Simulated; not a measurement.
Entries from a set of simulations; values are calculated unless marked as measured.

**A hypothetical structure for BaCrS3**

It takes space group Pm-3m (No. 221, cubic). Conventional cell: a = 4.752 Å, b = 4.752 Å, c = 4.752 Å, α = 90.00°, β = 90.00°, γ = 90.00°. Nearest to Ba lie 12 S at 3.36 Å. Cr has 6 S at 2.38 Å nearest. S has 2 Cr at 2.38 Å and 4 Ba at 3.36 Å nearest. Farther neighbours and most contacts between anions are not listed.

```xyz
5
Lattice="4.7524 0.0000 0.0000 0.0000 4.7524 0.0000 0.0000 0.0000 4.7524" Properties=species:S:1:pos:R:3 pbc="T T T"
Ba    0.0000    0.0000    0.0000
Cr    2.3762    2.3762    2.3762
S     2.3762    2.3762    0.0000
S     2.3762    0.0000    2.3762
S     0.0000    2.3762    2.3762
```

```
method               : DFT, PBE, plane-wave PAW, default files, scalar-relativistic, ferromagnetic start, cell and ions relaxed at zero pressure (and 1 further level or step)
program              : unnamed code
settings of one run  : cutoff 420 eV, 6×6×6 k-mesh, Fermi-Dirac occupations, smearing width 0.05 eV, collinear spin, starting moments 0 3 0 0 0 μB
cost                 : 2 runs, 21 s in all on 4 threads of Arm Neoverse V1, shared host (the runs of this entry)
notes                : The run is spin-polarised, with a total moment of 2.24 μB a cell (absolute 2.96). Bands cross the Fermi level, so it is a metal or semimetal at this level. Spin-orbit coupling is left out, which can matter for elements this heavy.
space group, relaxed : Pm-3m
conventional cell    : a = 4.752, b = 4.752, c = 4.752 Å; α = 90.0°, β = 90.0°, γ = 90.0°
volume per atom      : 21.47 Å³ (guess 21.84)
total moment         : 2.24 μB in the cell of 5 atoms
```

BaCrS3 relaxes to Pm-3m with a = 4.752, b = 4.752 and c = 4.752 Å. The guessed volume was 2 % too large.

[Logs are printed without paths, hosts, clocks, repeated set-up lines and the standing remarks that a program may print on its own settings, such as how far it seeks lower states.]

[Hosts, paths, dates, database ids (printed as entryN), source tags and the programs' standing remarks are cut or masked in the printed files.]
